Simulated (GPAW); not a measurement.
Records of electronic-structure calculations.

```cif
data_mnbr2
_symmetry_space_group_name_H-M 'P 1'
_symmetry_Int_Tables_number 1
_cell_length_a 3.8946
_cell_length_b 3.8946
_cell_length_c 19.0163
_cell_angle_alpha 90.000
_cell_angle_beta 90.000
_cell_angle_gamma 120.000
_cell_volume 249.80
loop_
_atom_site_label
_atom_site_type_symbol
_atom_site_fract_x
_atom_site_fract_y
_atom_site_fract_z
_atom_site_occupancy
Br1 Br 0.66667 0.33333 0.42069 1
Mn2 Mn 0.00000 0.00000 0.50000 1
Br3 Br 0.33333 0.66667 0.57931 1
_calc_subject '1T-MnBr2 monolayer: simulated STM images'
_calc_method 'GPAW, PAW setups; slab in vacuum (and 1 further level or step)'
_calc_program 'GPAW 26.7.0'
_calc_settings_of_one_run 'mode pw, cutoff 400 eV, PBE, k mesh (9, 9), fermi-dirac smearing, smearing width 0.05 eV, nbands 160, dipole on, probe 5.8 Å, height 3 Å, vac 8 Å, STM (-1, 1) V, collinear spin, starting moments 0 4 0 μB'
_calc_cost '3 runs, 23 min in all on 1 thread of Arm Neoverse V1, shared host (the runs of this entry)'
_calc_notes 'The images are of Tersoff-Hamann type: an s-wave tip, no tip-sample forces, heights closer than in a microscope. One magnetic start was tried; another order may lie lower. The layer’s cell and atoms come from the relaxation; spin-orbit coupling and temperature are left out.'
_calc_work_function_both_faces_fermi_level_placed_in_the_gap_by_the_smearing '5.19 eV'
_calc_ionisation_energy_from_the_upper_face_highest_filled_level_on_the_mesh '5.98 eV'
_calc_electron_affinity_from_the_upper_face_lowest_empty_kohn_sham_level_on_the_mesh '4.38 eV'
_calc_dipole_along_the_normal '-2.9e-5 e Å, near the numerical noise'
_calc_corrugation_at_1_v '0.605 Å'
```

[Logs are printed without paths, hosts, clocks, repeated set-up lines and the standing remarks that a program may print on its own settings, such as how far it seeks lower states.]

[Hosts, paths, dates, database ids (printed as entryN), source tags and the programs' standing remarks are cut or masked in the printed files.]
